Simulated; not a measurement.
## Collinear magnetic orders of 1 ML Fe on W(110), 1 substrate layers

A self-consistent run ends on one state, which hangs on the start. Several orders of 1 ML Fe on W(110), 1 substrate layers are therefore started and their energies compared.

Calculated with an electronic-structure code; PBE; plane-wave spin-polarised DFT, collinear, PAW, self-consistent single point; PAW set soft_1.

This is a report of a sequence of runs, with most program output left out.

In doubt: warnings of the run leave room for a lower electronic state (steps 3, 4), so energies may not be the lowest and differences between runs may mislead.

**1. The structure**

The cell holds 2 atoms: 1 W and 1 Fe. Its edges and angles: a = 2.741 Å, b = 2.741 Å, c = 16.101 Å, α = 90.0°, β = 90.0°, γ = 109.5°. pseudomorphic film on the measured substrate lattice, hard-sphere layer spacings, unrelaxed, 14 A of vacuum. Vacuum lies along c.

**2. Run 1 (ferro +)**

The density is converged from the given moments; the state reached depends on that start.

All moments start parallel, the simplest order.

Input file input.yaml:

```yaml
crystal:
  lattice:
    - [1.582345, -2.237774, 0.0]
    - [1.582345, 2.237774, 0.0]
    - [0.0, 0.0, 16.101174]
  atoms:
    - { symbol: W, position: [0.0, 0.0, 0.434751] }
    - { symbol: Fe, position: [0.5, 0.5, 0.565249], spin: 2.8 }
magnetization:
  spin_polarized: true
kpoints:
  mp_grid: { grid: [14, 14, 1] }
hamiltonian:
  xc: pbe
  pseudopotentials: { kind: paw, paw: { folder: soft_1 } }
scf:
  occupations: { method: fermi_dirac, width: 0.15 }
checkpoint:
  write: ground.run
  compress: false
  write_wavefunctions: false
  write_every: 100000
```

The run is started by

```
> dft run input.yaml --threads 4 --pin off --max-ram 8192MiB --backend cpu --events-out ev --progress --plain --runs-dir out
```

Wall time 8.5 s (4 threads of Arm Neoverse V1, shared host); peak memory 0.59 GiB; 31 s of CPU time.

Site moment by atom:

```
atom  site moment (μB)
  W1             -0.13
 Fe2              2.66
```

The run ends ferromagnetic, with moments up to 2.66 μB.

**3. Start 2: antiferro q=(1/2,1/2,0) +−**

Wavevectors q are in fractions of the reciprocal vectors of the first cell as typed.

Opposed moments come next; the k mesh has the same density, so that energies compare.

This order needs a doubled cell of 4 atoms.

input.yaml, the sections that differ from step 2:

```yaml
crystal:
  lattice:
    - [3.16469, -4.475548, 0.0]
    - [3.16469, 0.0, 0.0]
    - [0.0, 0.0, 16.101174]
  atoms:
    - { symbol: W, position: [0.0, 0.0, 0.434751] }
    - { symbol: W, position: [0.5, 0.0, 0.434751] }
    - { symbol: Fe, position: [0.0, 0.5, 0.565249], spin: 2.8 }
    - { symbol: Fe, position: [0.5, 0.5, 0.565249], spin: -2.8 }
kpoints:
  mp_grid: { grid: [7, 14, 1] }
# magnetization, hamiltonian, scf, checkpoint: as in step 2
```

The job ended after 11 s (4 threads; peak memory 0.74 GiB).

Site moment by atom:

```
atom  site moment (μB)
  W1             -0.17
  W2              0.17
 Fe3              2.60
 Fe4             -2.60
```

The run ends antiferromagnetic, with moments up to 2.60 μB, 65.5 meV an atom above the first run in free energy.

**4. Run 3 (antiferro q=(0,1/2,0) +−)**

A self-consistent run from these starting moments shows which magnetic state they lead to.

This order needs a doubled cell of 4 atoms.

This run holds the same structure in another cell (a 5.481 → 2.741 Å, b 3.165 → 5.481 Å, γ 54.7 → 109.5°).

input.yaml, the sections that differ from step 3:

```yaml
crystal:
  lattice:
    - [1.582345, -2.237774, 0.0]
    - [3.16469, 4.475548, 0.0]
    - [0.0, 0.0, 16.101174]
  atoms:
    - { symbol: W, position: [0.0, 0.0, 0.434751] }
    - { symbol: W, position: [0.0, 0.5, 0.434751] }
    - { symbol: Fe, position: [0.5, 0.25, 0.565249], spin: 2.8 }
    - { symbol: Fe, position: [0.5, 0.75, 0.565249], spin: -2.8 }
kpoints:
  mp_grid: { grid: [14, 7, 1] }
# magnetization, hamiltonian, scf, checkpoint: as in step 3
```

Wall time 15 s (4 threads); peak memory 0.87 GiB; 56 s of CPU time.

Site moment by atom:

```
atom  site moment (μB)
  W1              0.00
  W2              0.00
 Fe3              2.67
 Fe4             -2.67
```

The run ends antiferromagnetic, with moments up to 2.67 μB, 22.0 meV an atom above the first run in free energy.

**5. Ranking**

Lowest of the starts tried; no proof of the ground state. Ranking, by row:

```
               typed order        final state  order kept  energy over the lowest (meV an atom)  energy (meV a magnetic atom)  largest moment (μB)  net moment (μB a cell)  atoms
                   ferro +      ferromagnetic         yes                                     0                             0                2.655                    2.49      2
  antiferro q=(0,1/2,0) +-  antiferromagnetic         yes                                 21.96                         43.93                2.674                       0      4
antiferro q=(1/2,1/2,0) +-  antiferromagnetic         yes                                 65.55                         131.1                2.605                       0      4
```

**6. Against a Heisenberg model**

Couplings from a run on the lowest state (constrained moments), the nearest shells, then any above a tenth of the largest J:

```
 pair  distance (Å)  mean J (meV)  range within the shell (meV)
Fe–Fe          2.74          13.2                             0
Fe–Fe          3.16         -8.50                             0
Fe–Fe          4.48          2.38                             0
Fe–Fe          5.25          3.97                             0
Fe–Fe          5.48         -1.01                             0
Fe–Fe          6.33         -1.02                             0
```

With E = −Σ J e·e over ordered pairs, summed pair by pair out to 6.90 Å, the orders cost (meV a magnetic atom):

```
               typed order  self-consistent  from the couplings
                   ferro +              0.0                 0.0
  antiferro q=(0,1/2,0) +-             43.9                46.5
antiferro q=(1/2,1/2,0) +-            131.1               142.0
```

**7. Outcome**

```yaml
lowest_state_found: ferromagnetic (typed ferro +)
largest_site_moment_in_that_state: 2.66 μB
net_moment_a_cell_in_that_state: 2.49 μB
next_state: antiferromagnetic, 43.9 meV a magnetic atom higher
```

**Reading.** Of the runs that finished, the ferromagnetic state from the start «ferro +» lies lowest, with moments up to 2.66 μB, 44 meV a magnetic atom below the next, an antiferromagnetic state. The moments on Fe change by no more than 3 % between the orders, so they keep their size. The couplings rank the orders as the self-consistent runs do; the largest miss is 10.9 meV, on an order at 131 meV.

**Limits.** Only free energies at a smearing of 0.15 eV are compared; with states at the Fermi level the differences shift at zero width. Only 3 distinct collinear end states were compared; further patterns, canted and longer-period orders are not in the ranking.

[Logs and program files are shortened in this print: banners, set-up blocks, solver, clock and traceback lines can be left out without a mark of their own.]

[Logs are printed without paths, hosts, clocks, repeated set-up lines and the standing remarks that a program may print on its own settings, such as how far it seeks lower states.]

[Hosts, paths, dates, database ids (printed as entryN), source tags and the programs' standing remarks are cut or masked in the printed files.]

[Where a cell is said to come from a database of computed structures, the database is the Materials Project.]
